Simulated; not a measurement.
Below: the electronic bands of (5,2) C nanotube.

Computed with an electronic-structure code: DFT r2SCAN, plane waves, PAW; bands of a perfect wire at the PBE geometry. Run with cutoff 500 eV, 1×1×7 k-mesh, Fermi-Dirac occupations, smearing width 0.05 eV.

The electronic bands at the labelled points (eV, zero at the Fermi level; # counts the bands kept):

```csv
point,#35,#36,#37,#38,#39,#40,#41,#42
Γ,-1.68,-1.68,-1.58,-1.58,-0.14,0.94,0.94,1.67
halfway,-2.05,-1.82,-0.94,-0.53,0.41,0.57,0.72,1.23
Z,-2.26,-2.26,-0.17,-0.17,0.49,0.49,1.31,1.31
```

**Question.** Read off the main features.

Of the bands kept, 2 cross the Fermi level on this path. An even count of 208 valence electrons could fill 104 bands, but bands overlap in energy here, so the system is a metal.

Cost of the run (SCF and bands, r2SCAN, C, 52 atoms, k-mesh 1×1×7, cutoff 500 eV): 5 min of wall time on 4 threads of Intel Xeon Platinum 8488C (Sapphire Rapids), shared host.

[Logs are printed without paths, hosts, clocks, repeated set-up lines and the standing remarks that a program may print on its own settings, such as how far it seeks lower states.]

[Hosts, paths, dates, database ids (printed as entryN), source tags and the programs' standing remarks are cut or masked in the printed files.]
